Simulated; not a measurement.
# Calculated records

## linear Y chain under tension and compression

The cell holds 1 atom: 1 Y. Its edges and angles: a = 7.500 Å, b = 7.500 Å, c = 3.250 Å, α = 90.0°, β = 90.0°, γ = 90.0°. Vacuum lies along a and b. The structure's axis is c.

```yaml
method: DFT RPBE, plane waves, PAW; relaxation of a chain's period (and 2 further levels or steps)
program: unnamed code
settings_of_one_run: cutoff 420 eV, 1×1×23 k-mesh, Fermi-Dirac occupations, smearing width 0.05 eV, collinear spin, starting moments 1 μB
cost: 11 runs, 3.5 min in all on 4 threads of Arm Neoverse V2, shared host (the runs of this entry)
notes: The run is spin-polarised, with a total moment of 1.69 μB a cell (absolute 1.69). Values taken over the cell’s volume include its vacuum. No search over magnetic orders was made; another may lie lower. For the perfect chain only parallel moments were started; its antiparallel and spiral orders were not tested. The lead’s cell of one atom keeps the chain straight and evenly spaced; a zigzag or dimerised form may lie lower.
relaxed_cell_length: 3.250 Å
conductance_at_period_x_0p88: 4.00 G₀
conductance_at_period_x_1p0: 2.53 G₀
conductance_at_period_x_1p13: 2.50 G₀
conductance_at_period_x_1p3: 1.49 G₀
absolute_moment_at_period_x_0p88: 0 μB
absolute_moment_at_period_x_1p0: 1.66 μB
absolute_moment_at_period_x_1p3: 1.37 μB
```

In these runs no moment survives at the shortest period, and one is present from a factor of 0.96 on: longer bonds narrow the bands, which favours exchange splitting. The conductance goes from 4.00 G₀ at the shortest period to 1.49 G₀ at the longest, while the magnetic state changes too.

[Logs are printed without paths, hosts, clocks, repeated set-up lines and the standing remarks that a program may print on its own settings, such as how far it seeks lower states.]

[Hosts, paths, dates, database ids (printed as entryN), source tags and the programs' standing remarks are cut or masked in the printed files.]
